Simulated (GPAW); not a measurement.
# Quasiparticle gap of SnCl2 (1T monolayer) in GPAW

Aim: the G0W0 gap of SnCl2 (1T monolayer) on LDA, step by step.

Program: GPAW 26.7.0. Level of theory: LDA and many-body steps on it, plane waves. Results are calculated unless marked as measured.

Most raw output is cut from this account.

## 1. Starting point

The cell holds 3 atoms: 1 Sn and 2 Cl. Its edges and angles: a = 3.498 Å, b = 3.498 Å, c = 13.800 Å, α = 90.0°, β = 90.0°, γ = 120.0°. Vacuum lies along c.

The start is a generated structure, not a measured one.

## 2. Relaxation

This step: GPAW 26.7.0; DFT, LDA, plane waves, PAW.

A relaxation at this level of theory: leftover forces would pass straight into the levels.

Input file run.py:

```python
import json
import numpy as np
from gpaw.mpi import world
from ase import Atoms
from ase.constraints import FixSymmetry
from ase.filters import FrechetCellFilter
from ase.optimize import BFGS
from gpaw import GPAW, PW, FermiDirac

atoms = Atoms(['Sn', 'Cl', 'Cl'],
    cell=[[3.4976588000, 0.0000000000, 0.0000000000],
      [-1.7488294000, 3.0290613746, 0.0000000000],
      [0.0000000000, 0.0000000000, 13.8000000000]],
    scaled_positions=[[0.0000000000, 0.0000000000, 0.5000000000],
      [0.3333333333, 0.6666666667, 0.6029878101],
      [0.6666666667, 0.3333333333, 0.3970121899]],
    pbc=(True, True, False))
atoms.set_constraint(FixSymmetry(atoms))
atoms.calc = GPAW(mode=PW(550),
    xc='LDA',
    kpts={'size': (9, 9, 1), 'gamma': True},
    occupations=FermiDirac(0.02),
    convergence={'density': 1e-5},
    txt='relax.txt')
steps = []
opt = BFGS(FrechetCellFilter(atoms, mask=[1, 1, 0, 0, 0, 1]), logfile='bfgs.log')
opt.attach(lambda: steps.append([atoms.get_potential_energy(), atoms.cell[:], atoms.positions.copy(), atoms.get_forces()]))
converged = opt.run(fmax=0.03, steps=50)
res = {'converged': bool(converged), 'steps': steps, 'cell': atoms.cell[:], 'frac': atoms.get_scaled_positions()}

if world.rank == 0:
    with open('result.json', 'w') as f:
        json.dump(res, f, default=lambda x: x.tolist())
```

Launch:

```console
mpirun -n 4 gpaw python run.py
```

Run time: 73 s. Hardware: 4 MPI ranks of Arm Neoverse V1, shared host; peak memory 1.1 GiB.

The steps of the relaxation:

| step | energy less that of the first step (eV) | largest force (eV/Å) |
| --- | --- | --- |
| 1 | 0.0000 | 4.0211 |
| 2 | -0.9469 | 2.8262 |
| 3 | -2.1393 | 0.5529 |
| 4 | -2.2521 | 0.0044 |
| 5 | -2.2675 | 0.1903 |
| 6 | -2.2711 | 0.2328 |
| 7 | -2.2812 | 0.2968 |
| 8 | -2.2969 | 0.3255 |
| 9 | -2.3188 | 0.2774 |
| 10 | -2.3356 | 0.1482 |
| 11 | -2.3409 | 0.0219 |
| 12 | -2.3408 | 0.0001 |

The atoms that moved most (Å):

| atom | dx | dy | dz | length |
| --- | --- | --- | --- | --- |
| Cl3 | 0.000 | 0.000 | -0.080 | 0.080 |
| Cl2 | 0.000 | 0.000 | 0.080 | 0.080 |

The relaxed structure:

```cif
data_structure
_symmetry_space_group_name_H-M 'P 1'
_symmetry_Int_Tables_number 1
_cell_length_a 4.1129
_cell_length_b 4.1129
_cell_length_c 13.8000
_cell_angle_alpha 90.000
_cell_angle_beta 90.000
_cell_angle_gamma 120.000
_cell_volume 202.16
loop_
_atom_site_label
_atom_site_type_symbol
_atom_site_fract_x
_atom_site_fract_y
_atom_site_fract_z
_atom_site_occupancy
Sn1 Sn 0.00000 0.00000 0.50000 1
Cl2 Cl 0.33333 0.66667 0.60879 1
Cl3 Cl 0.66667 0.33333 0.39121 1
```

## 3. Ground state

The ground-state density comes first.

Input file run.py:

```python
import json
import numpy as np
from gpaw.mpi import world
from ase import Atoms
from gpaw import GPAW, PW, FermiDirac

atoms = Atoms(['Sn', 'Cl', 'Cl'],
    cell=[[4.1128745548, 0.0000000000, 0.0000000000],
      [-2.0564372774, 3.5618538471, 0.0000000000],
      [0.0000000000, 0.0000000000, 13.8000000000]],
    scaled_positions=[[0.0000000000, 0.0000000000, 0.5000000000],
      [0.3333333333, 0.6666666667, 0.6087908546],
      [0.6666666667, 0.3333333333, 0.3912091454]],
    pbc=(True, True, False))
calc = GPAW(mode=PW(450),
    xc='LDA',
    kpts={'size': (9, 9, 1), 'gamma': True},
    occupations=FermiDirac(0.001),
    nbands=-7,
    convergence={'density': 1e-6, 'bands': -3},
    maxiter=100,
    txt='gs.txt')
atoms.calc = calc
res = {'energy': atoms.get_potential_energy()}
kpts = calc.get_ibz_k_points()
res['kpts'] = kpts
res['eigenvalues'] = [calc.get_eigenvalues(kpt=k) for k in range(len(kpts))]
res['n_electrons'] = calc.get_number_of_electrons()
calc.write('gs.gpw')

if world.rank == 0:
    with open('result.json', 'w') as f:
        json.dump(res, f, default=lambda x: x.tolist())
```

Launch:

```console
mpirun -n 4 gpaw python run.py
```

Wall time 8.2 s (4 MPI ranks); peak memory 0.74 GiB; 32 s of CPU time.

Numbers from this step:

- total energy: -11.79 eV
- gap: 2.116 eV
- k of the valence top: 0.3333, 0.3333, 0
- k of the conduction bottom: 0, 0, 0
- least direct gap: 2.913 eV

The gap is indirect, with the least direct gap 0.80 eV higher.

## 4. Empty states on the mesh, 6×6×1 mesh, 338 bands

The sums over transitions need many empty states on a uniform mesh; this step solves for them.

Input file run.py:

```python
import json
import numpy as np
from gpaw.mpi import world
from gpaw import GPAW

calc = GPAW('gs.gpw').fixed_density(kpts={'size': (6, 6, 1), 'gamma': True},
    parallel={'domain': 1, 'band': 1},
    txt='nscf.txt')
calc.diagonalize_full_hamiltonian(nbands=338)
calc.write('full.gpw', mode='all')
res = {}
kpts = calc.get_ibz_k_points()
res['kpts'] = kpts
res['eigenvalues'] = [calc.get_eigenvalues(kpt=k) for k in range(len(kpts))]
res['n_electrons'] = calc.get_number_of_electrons()

if world.rank == 0:
    with open('result.json', 'w') as f:
        json.dump(res, f, default=lambda x: x.tolist())
```

Launch:

```console
mpirun -n 4 gpaw python run.py
```

Wall time 2.5 min (4 MPI ranks); peak memory 6.3 GiB.

This step gave:

| Property | Result |
| --- | --- |
| gap | 2.116 eV |
| k of the valence top | 0.3333, 0.3333, 0 |
| k of the conduction bottom | 0, 0, 0 |
| least direct gap | 2.913 eV |
| k points computed | 7 |
| lowest point of the top converged band, above the valence top | 79.5125 eV |

On this mesh the gap is 2.116 eV.

## 5. Screening and self-energy, 6×6×1 mesh, 152 bands, screening to 48 eV

G0W0 replaces the xc potential by the self-energy, built once from these orbitals. Only a window of levels is corrected, while the sums run over the empty bands that the input names.

This step: G0W0 on LDA, plane waves, PAW.

Input file run.py:

```python
import json
import numpy as np
from gpaw.mpi import world
from gpaw.response.g0w0 import G0W0

gw = G0W0('full.gpw',
    filename='gw',
    kpts=[0, 4],
    bands=(12, 16),
    ecut=48,
    nbands=152,
    truncation='2D',
    integrate_gamma='sphere',
    q0_correction=True,
    frequencies={'type': 'nonlinear', 'domega0': 0.15, 'omega2': 15.0},
    eta=0.1,
    nblocksmax=True)
gw.calculate()
res = {mode: {k: v for k, v in r.items() if k != 'sigma_eskwn'}
       for mode, r in gw.all_results.items()}

if world.rank == 0:
    with open('result.json', 'w') as f:
        json.dump(res, f, default=lambda x: x.tolist())
```

Launch:

```console
mpirun -n 4 gpaw python run.py
```

Elapsed: 78 s, on 4 MPI ranks; peak memory 1.7 GiB.

This step gave:

- G0W0 gap on the points computed: 3.975 eV
- least direct G0W0 gap on the computed points: 4.922 eV
- Z at the valence top: 0.7749
- Z at the conduction bottom: 0.8117
- starting gap on the mesh: 2.116 eV
- k of the valence top: 0.3333, 0.3333, 0
- k of the conduction bottom: 0, 0, 0

The gap on the mesh goes from 2.12 eV to 3.98 eV, a correction of +1.86 eV.

Limits: finite bands, cutoff and mesh; no spin-orbit coupling. v1 is the top filled band, c1 the lowest empty one. The levels before and after the correction (eV, zero at the valence-band top of each column):

|  | conduction bottom | valence top |
| --- | --- | --- |
| Kohn-Sham | 2.12 | 0.00 |
| G0W0 | 3.98 | 0.00 |

|  | level | energy (eV) |
| --- | --- | --- |
| Kohn-Sham | Γ v2 | -2.121 |
| Kohn-Sham | Γ v1 | -0.796 |
| Kohn-Sham | Γ c1 | 2.116 |
| Kohn-Sham | Γ c2 | 4.020 |
| Kohn-Sham | (0.333 0.333 0) v2 | -2.160 |
| Kohn-Sham | (0.333 0.333 0) v1 | 0.000 |
| Kohn-Sham | (0.333 0.333 0) c1-c2 | 4.289 |
| G0W0 | Γ v2 | -2.577 |
| G0W0 | Γ v1 | -0.947 |
| G0W0 | Γ c1 | 3.975 |
| G0W0 | Γ c2 | 6.176 |
| G0W0 | (0.333 0.333 0) v2 | -2.618 |
| G0W0 | (0.333 0.333 0) v1 | 0.000 |
| G0W0 | (0.333 0.333 0) c1-c2 | 6.410 |

## 6. Where the time went

Times are wall times on 4 MPI ranks of Arm Neoverse V1, shared host, good to a factor of about two.

| step | time | share | memory (GiB) |
| --- | --- | --- | --- |
| relaxation | 73 s | 24 % | 1.1 |
| ground state | 8.2 s | 3 % | 0.74 |
| empty states on the mesh | 2.5 min | 49 % | 6.3 |
| screening and self-energy | 78 s | 25 % | 1.7 |

## 7. Outcome

```json
{
  "LDA gap": "2.12 eV, indirect",
  "G0W0 gap on the mesh": "3.98 eV",
  "GW settings": "6×6×1 mesh, 152 bands, screening to 48 eV, full frequency, Hilbert transform",
  "known limits": "not at the basis limit; no spin-orbit coupling"
}
```

What this shows: G0W0 moves the gap on the mesh from 2.12 eV to 3.98 eV (+1.86 eV), with Z of 0.77 and 0.81 at the edges. Only 2 of the mesh's irreducible points were corrected, so a valley elsewhere could overtake. The dearest step here is «empty states on the mesh». Bands and cutoff are finite, so the gap is not at the basis limit. The miss can reach some tenths of an eV and take either sign; the mesh is an error of its own. These stock PAW sets were not made for GW. In the G0W0 run levels were corrected at 2 k points alone, so a gap called «on the mesh» is the least over those, and an edge elsewhere would be missed. The many-body steps are scalar-relativistic: spin-orbit coupling is not in them.

[Paths, hosts, dates, memory and timing lines, banners, echoed tables and standing remarks are left out of the program output.]

[Logs are printed without paths, hosts, clocks, repeated set-up lines and the standing remarks that a program may print on its own settings, such as how far it seeks lower states.]

[Runs of the session that timed out or met a known fault of the program may be left out.]

[Hosts, paths, dates, database ids (printed as entryN), source tags and the programs' standing remarks are cut or masked in the printed files.]
